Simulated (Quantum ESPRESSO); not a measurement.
**Rhodium (Fm-3m): electron-phonon coupling**

How strong is the electron-phonon coupling in Rhodium (Fm-3m)?

Main program and level: Quantum ESPRESSO 7.5; DFT PBE, scalar-relativistic, plane waves, PseudoDojo norm-conserving pseudopotentials.

The database entry behind the starting cell differs from later determinations by our own check (an axis about 0.2 % short against later determinations), so it need not match the best structure at ambient conditions.

### Step 1. The structure

The structure is cubic, space group Fm-3m (No. 225). Conventional cell: a = 3.796 Å, b = 3.796 Å, c = 3.796 Å, α = 90.00°, β = 90.00°, γ = 90.00°. Nearest to Rh lie 12 Rh at 2.68 Å.

### Step 2. A first look

Before anything dear is run, a loose run with smearing shows whether this is a metal and how far the cell is from rest.

Contents of probe.in:

```
 &control
    calculation='scf',
    prefix='x',
    outdir='./tmp',
    pseudo_dir='./pseudo',
    tprnfor=.true.,
    tstress=.true.,
    verbosity='high',
 /
 &system
    ibrav=0,
    nat=1,
    ntyp=1,
    ecutwfc=88.0,
    occupations='smearing',
    smearing='gaussian',
    degauss=0.01,
 /
 &electrons
    conv_thr=1.0d-07,
    mixing_beta=0.7,
    electron_maxstep=100,
 /
ATOMIC_SPECIES
 Rh    102.9055  Rh.upf
CELL_PARAMETERS angstrom
     0.000000000    1.897850000    1.897850000
     1.897850000    0.000000000    1.897850000
     1.897850000    1.897850000    0.000000000
ATOMIC_POSITIONS crystal
 Rh     0.000000000   0.000000000   0.000000000
K_POINTS automatic
 8 8 8 0 0 0
```

The run is started by

```bash
OMP_NUM_THREADS=1 mpirun -n 4 pw.x -nk 4 -in probe.in > probe.out
```

The log of the run:

```text
[banners, grids, parts of the stress and lines that vanish by symmetry left out]
Program PWSCF v.7.5
     Message from routine setup:
     using ibrav=0 with symmetry is DISCOURAGED, use correct ibrav instead
[...]
kinetic-energy cutoff     =      88.0000  Ry
     charge density cutoff     =     352.0000  Ry
     scf convergence threshold =      1.0E-07
[...]
Exchange-correlation= PBE
                           (   1   4   3   4   0   0   0)
[...]
48 Sym. Ops., with inversion, found
[...]
(     0          1          0      )
                  (     0          0          1      )
[...]
( -0.0000000  1.0000000  0.0000000 )
                  ( -0.0000000  0.0000000  1.0000000 )
[...]
(     1          0         -1      )
                  (     0          0         -1      )
[...]
(  1.0000000 -0.0000000 -0.0000000 )
                  (  0.0000000 -1.0000000 -0.0000000 )
[...]
(    -1          1          0      )
                  (     0          1         -1      )
[...]
( -1.0000000  0.0000000 -0.0000000 )
                  ( -0.0000000  1.0000000 -0.0000000 )
[...]
number of k points=    29  Gaussian smearing, width (Ry)=  0.0100
[...]
End of self-consistent calculation
[...]
the Fermi energy is    22.8741 ev
!    total energy              =    -234.57516480 Ry
[...]
convergence has been achieved in   6 iterations
[...]
atom    1 type  1   force =     0.00000000    0.00000000    0.00000000
[...]
Total force =     0.000000     Total SCF correction =     0.000000
[...]
total   stress  (Ry/bohr**3)                   (kbar)     P=       88.63
[...]
XML data file, charge density, pseudopotentials, collected wavefunctions

   JOB DONE.
```

Wall time 1.9 s (4 MPI ranks of Arm Neoverse V1, shared host); 7.4 s of CPU time.

Numbers from this step:

| Quantity | Value |
| --- | --- |
| volume per atom | 13.67 Å³ |
| pressure | 8.863 GPa |
| gap on the k-mesh | 0 eV |

No gap opens on this mesh, so smearing is kept; the start stands at 8.9 GPa.

### Step 3. Relaxation

The relaxation runs at a cutoff a fifth above that of the response, since stress converges more slowly with the basis than frequencies do. Forces and stress are brought to rest with tight thresholds.

Contents of relax.in:

```
 &control
    calculation='vc-relax',
    prefix='x',
    outdir='./tmp',
    pseudo_dir='./pseudo',
    tprnfor=.true.,
    tstress=.true.,
    forc_conv_thr=2.0d-05,
    etot_conv_thr=1.0d-07,
    nstep=40,
 /
 &system
    ibrav=0,
    nat=1,
    ntyp=1,
    ecutwfc=106,
    occupations='smearing',
    smearing='mv',
    degauss=0.02,
 /
 &electrons
    conv_thr=1.0d-11,
    mixing_beta=0.7,
    electron_maxstep=100,
 /
 &ions
 /
 &cell
    press_conv_thr=0.2,
 /
ATOMIC_SPECIES
 Rh    102.9055  Rh.upf
CELL_PARAMETERS angstrom
     0.000000000    1.897850000    1.897850000
     1.897850000    0.000000000    1.897850000
     1.897850000    1.897850000    0.000000000
ATOMIC_POSITIONS crystal
 Rh     0.000000000   0.000000000   0.000000000
K_POINTS automatic
 16 16 16 0 0 0
```

The run is started by

```bash
OMP_NUM_THREADS=1 mpirun -n 4 pw.x -nk 4 -in relax.in > relax.out
```

The log of the run:

```text
[banners, grids, parts of the stress and lines that vanish by symmetry left out]
[banner, memory and clock lines left out]
Program PWSCF v.7.5

[...]
kinetic-energy cutoff     =     106.0000  Ry
     charge density cutoff     =     424.0000  Ry
     scf convergence threshold =      1.0E-11
[...]
energy convergence thresh.=      1.0E-07
     force convergence thresh. =      2.0E-05
     press convergence thresh. =      2.0E-01
     Exchange-correlation= PBE
                           (   1   4   3   4   0   0   0)
[...]
48 Sym. Ops., with inversion, found
[...]
number of k points=   145  Marzari-Vanderbilt smearing, width (Ry)=  0.0200
[...]
End of self-consistent calculation
[...]
the Fermi energy is    22.8385 ev
!    total energy              =    -234.57715436 Ry
[...]
convergence has been achieved in   8 iterations
[...]
atom    1 type  1   force =     0.00000000    0.00000000    0.00000000
     Total force =     0.000000     Total SCF correction =     0.000000
[...]
total   stress  (Ry/bohr**3)                   (kbar)     P=       80.13
[...]
number of bfgs steps    =   0
[...]
CELL_PARAMETERS (angstrom)
[...]
ATOMIC_POSITIONS (crystal)
Rh               0.0000000000        0.0000000000        0.0000000000
[...]
New effective cutoffs (rho, wfc):  412.26  103.17
[...]
End of self-consistent calculation
[...]
the Fermi energy is    21.6750 ev
!    total energy              =    -234.57775788 Ry
[...]
convergence has been achieved in   7 iterations
[...]
atom    1 type  1   force =     0.00000000    0.00000000    0.00000000
     Total force =     0.000000     Total SCF correction =     0.000000
[...]
total   stress  (Ry/bohr**3)                   (kbar)     P=      -29.17
[...]
number of bfgs steps    =   1
[...]
CELL_PARAMETERS (angstrom)
[...]
ATOMIC_POSITIONS (crystal)
Rh               0.0000000000        0.0000000000        0.0000000000
[...]
New effective cutoffs (rho, wfc):  415.29  103.93
[...]
End of self-consistent calculation
[...]
the Fermi energy is    21.9855 ev
!    total energy              =    -234.57786945 Ry
[...]
convergence has been achieved in   7 iterations
[...]
atom    1 type  1   force =     0.00000000    0.00000000    0.00000000
     Total force =     0.000000     Total SCF correction =     0.000000
[...]
total   stress  (Ry/bohr**3)                   (kbar)     P=       -1.78
[...]
number of bfgs steps    =   2
[...]
CELL_PARAMETERS (angstrom)
[...]
ATOMIC_POSITIONS (crystal)
Rh               0.0000000000        0.0000000000        0.0000000000
[...]
New effective cutoffs (rho, wfc):  415.49  103.98
[...]
End of self-consistent calculation
[...]
the Fermi energy is    22.0056 ev
!    total energy              =    -234.57786985 Ry
[...]
convergence has been achieved in   5 iterations
[...]
atom    1 type  1   force =     0.00000000    0.00000000    0.00000000
     Total force =     0.000000     Total SCF correction =     0.000000
[...]
total   stress  (Ry/bohr**3)                   (kbar)     P=        0.05
[...]
number of bfgs steps    =   3
[...]
small trust_radius: resetting bfgs history
[...]
CELL_PARAMETERS (angstrom)
[...]
ATOMIC_POSITIONS (crystal)
Rh               0.0000000000        0.0000000000        0.0000000000
[...]
New effective cutoffs (rho, wfc):  415.48  103.98
[...]
End of self-consistent calculation
[...]
the Fermi energy is    22.0049 ev
!    total energy              =    -234.57786985 Ry
[...]
convergence has been achieved in   3 iterations
[...]
atom    1 type  1   force =     0.00000000    0.00000000    0.00000000
     Total force =     0.000000     Total SCF correction =     0.000000
[...]
total   stress  (Ry/bohr**3)                   (kbar)     P=       -0.02
[...]
bfgs converged in   5 scf cycles and   4 bfgs steps
[...]
End of BFGS Geometry Optimization
     Final enthalpy           =    -234.5778698471 Ry
     File ./tmp/x.bfgs deleted, as requested
[...]
CELL_PARAMETERS (angstrom)
[...]
ATOMIC_POSITIONS (crystal)
Rh               0.0000000000        0.0000000000        0.0000000000
[...]
Final scf calculation at the relaxed structure.
[...]
kinetic-energy cutoff     =     106.0000  Ry
     charge density cutoff     =     424.0000  Ry
     scf convergence threshold =      1.0E-13
[...]
press convergence thresh. =      2.0E-01
     Exchange-correlation= PBE
                           (   1   4   3   4   0   0   0)
[...]
48 Sym. Ops., with inversion, found
[...]
number of k points=   145  Marzari-Vanderbilt smearing, width (Ry)=  0.0200
[...]
c_bands:  1 eigenvalues not converged
[...]
End of self-consistent calculation
[...]
the Fermi energy is    22.0049 ev
!    total energy              =    -234.57787275 Ry
[...]
convergence has been achieved in  10 iterations
[...]
atom    1 type  1   force =     0.00000000    0.00000000    0.00000000
     Total force =     0.000000     Total SCF correction =     0.000000
[...]
total   stress  (Ry/bohr**3)                   (kbar)     P=       -0.04
[...]
XML data file, charge density, pseudopotentials, collected wavefunctions
```

It took 65 s on 4 MPI ranks; 4.4 min of CPU time.

The steps of the relaxation:

| step | energy less that of the first step (eV) | largest force (eV/Å) | pressure (GPa) | volume (Å³) |
| --- | --- | --- | --- | --- |
| 1 | 0.0000 | 0.0000 | 8.01 | 13.67 |
| 2 | -0.0082 | 0.0000 | -2.92 | 14.24 |
| 3 | -0.0097 | 0.0000 | -0.18 | 14.08 |
| 4 | -0.0097 | 0.0000 | 0.01 | 14.07 |
| 5 | -0.0097 | 0.0000 | 0.00 | 14.07 |
| 6 | -0.0098 | 0.0000 | 0.00 | 14.07 |

| conventional cell, symmetrised | before | after | change |
| --- | --- | --- | --- |
| a (Å) | 3.796 | 3.832 | +1.0 % |
| b (Å) | 3.796 | 3.832 | +1.0 % |
| c (Å) | 3.796 | 3.832 | +1.0 % |
| volume (Å³/atom) | 13.67 | 14.07 | +2.9 % |

Final coordinates:

```
CELL_PARAMETERS angstrom
0.00000 1.91622 1.91622
1.91622 0.00000 1.91622
1.91622 1.91622 0.00000
ATOMIC_POSITIONS crystal
Rh 0.00000 0.00000 0.00000
```

The last row of the table of steps is pw.x's closing run on a basis chosen anew for the final cell, so its energy can jump.

Numbers from this step:

- volume per atom: 14.07 Å³
- pressure: -0.004 GPa

The volume changes by +2.9 % from the cell with which this run began.

### Step 4. Self-consistent run for the response

Perturbation theory inherits every error of the wavefunctions, so the threshold is set near the limit of the arithmetic. Smearing stays on, as the first look found no gap above 0.3 eV.

Contents of scf.in:

```
 &control
    calculation='scf',
    prefix='x',
    outdir='./tmp',
    pseudo_dir='./pseudo',
    tprnfor=.true.,
    tstress=.true.,
 /
 &system
    ibrav=0,
    nat=1,
    ntyp=1,
    ecutwfc=88.0,
    occupations='smearing',
    smearing='mv',
    degauss=0.02,
 /
 &electrons
    conv_thr=1.0d-12,
    mixing_beta=0.7,
    electron_maxstep=100,
 /
ATOMIC_SPECIES
 Rh    102.9055  Rh.upf
CELL_PARAMETERS angstrom
     0.000000000    1.916223512    1.916223512
     1.916223512    0.000000000    1.916223512
     1.916223512    1.916223512    0.000000000
ATOMIC_POSITIONS crystal
 Rh     0.000000000   0.000000000   0.000000000
K_POINTS automatic
 16 16 16 0 0 0
```

The run is started by

```bash
OMP_NUM_THREADS=1 mpirun -n 4 pw.x -nk 4 -in scf.in > scf.out
```

The log of the run:

```text
[banners, grids, parts of the stress and lines that vanish by symmetry left out]
[banner, memory and clock lines left out]
Program PWSCF v.7.5

[...]
kinetic-energy cutoff     =      88.0000  Ry
     charge density cutoff     =     352.0000  Ry
     scf convergence threshold =      1.0E-12
[...]
Exchange-correlation= PBE
                           (   1   4   3   4   0   0   0)
[...]
48 Sym. Ops., with inversion, found
[...]
number of k points=   145  Marzari-Vanderbilt smearing, width (Ry)=  0.0200
[...]
End of self-consistent calculation
[...]
the Fermi energy is    22.0049 ev
!    total energy              =    -234.57783007 Ry
[...]
convergence has been achieved in   9 iterations
[...]
atom    1 type  1   force =     0.00000000    0.00000000    0.00000000
     Total force =     0.000000     Total SCF correction =     0.000000
[...]
total   stress  (Ry/bohr**3)                   (kbar)     P=       -1.22
[...]
XML data file, charge density, pseudopotentials, collected wavefunctions
```

Run time: 8 s. Hardware: 4 MPI ranks.

Read from the output:

| Item | Value |
| --- | --- |
| pressure | -0.122 GPa |

The cell stands at -0.12 GPa, close enough for phonons.

### Step 5. Levels on a dense mesh

The coupling is a sum over pairs of states at the Fermi level and needs a much denser mesh than the density does.

scf_fit.in, as its differences from scf.in of step 4:

```diff
@@ -16,5 +16,6 @@
     degauss=0.02,
+    la2F=.true.,
  /
  &electrons
-    conv_thr=1.0d-12,
+    conv_thr=1.0d-10,
     mixing_beta=0.7,
@@ -31,2 +32,2 @@
 K_POINTS automatic
- 16 16 16 0 0 0
+ 48 48 48 0 0 0
```

The run is started by

```bash
OMP_NUM_THREADS=1 mpirun -n 4 pw.x -nk 4 -in scf_fit.in > scf_fit.out
```

The log of the run:

```text
[banners, grids, parts of the stress and lines that vanish by symmetry left out]
[banner, memory and clock lines left out]
Program PWSCF v.7.5

[...]
kinetic-energy cutoff     =      88.0000  Ry
     charge density cutoff     =     352.0000  Ry
     scf convergence threshold =      1.0E-10
[...]
Exchange-correlation= PBE
                           (   1   4   3   4   0   0   0)
[...]
48 Sym. Ops., with inversion, found
[...]
number of k points=  2769  Marzari-Vanderbilt smearing, width (Ry)=  0.0200
[...]
End of self-consistent calculation
[...]
the Fermi energy is    21.9967 ev
!    total energy              =    -234.57772086 Ry
[...]
convergence has been achieved in   9 iterations
[...]
atom    1 type  1   force =     0.00000000    0.00000000    0.00000000
     Total force =     0.000000     Total SCF correction =     0.000000
[...]
total   stress  (Ry/bohr**3)                   (kbar)     P=       -2.09
[...]
XML data file, charge density, pseudopotentials, collected wavefunctions
```

The job ended after 2.1 min (4 MPI ranks; 8.4 min of CPU time).

Numbers from this step:

```yaml
pressure: -0.209 GPa
```

### Step 6. Self-consistent run for the response

The run on the dense mesh left its levels for the electron-phonon sums; ph.x needs the ground state on the coarse mesh, so pw.x runs once more in the same folder.

scf.in is that of step 4.

The run is started by

```bash
OMP_NUM_THREADS=1 mpirun -n 4 pw.x -nk 4 -in scf.in > scf.out
```

The log of the run:

```text
[banners, grids, parts of the stress and lines that vanish by symmetry left out]
[banner, memory and clock lines left out]
Program PWSCF v.7.5

[...]
kinetic-energy cutoff     =      88.0000  Ry
     charge density cutoff     =     352.0000  Ry
     scf convergence threshold =      1.0E-12
[...]
Exchange-correlation= PBE
                           (   1   4   3   4   0   0   0)
[...]
48 Sym. Ops., with inversion, found
[...]
number of k points=   145  Marzari-Vanderbilt smearing, width (Ry)=  0.0200
[...]
End of self-consistent calculation
[...]
the Fermi energy is    22.0049 ev
!    total energy              =    -234.57783007 Ry
[...]
convergence has been achieved in   9 iterations
[...]
atom    1 type  1   force =     0.00000000    0.00000000    0.00000000
     Total force =     0.000000     Total SCF correction =     0.000000
[...]
total   stress  (Ry/bohr**3)                   (kbar)     P=       -1.22
[...]
XML data file, charge density, pseudopotentials, collected wavefunctions
```

It took 8 s on 4 MPI ranks; 32 s of CPU time.

Read from the output:

| Quantity | Value |
| --- | --- |
| pressure | -0.122 GPa |

(Part 1 of 3 ends here.)

[Host names and launcher messages were left out of these logs when they were recorded.]

[Logs are printed without paths, hosts, clocks, repeated set-up lines and the standing remarks that a program may print on its own settings, such as how far it seeks lower states.]

[Hosts, paths, dates, database ids (printed as entryN), source tags and the programs' standing remarks are cut or masked in the printed files.]
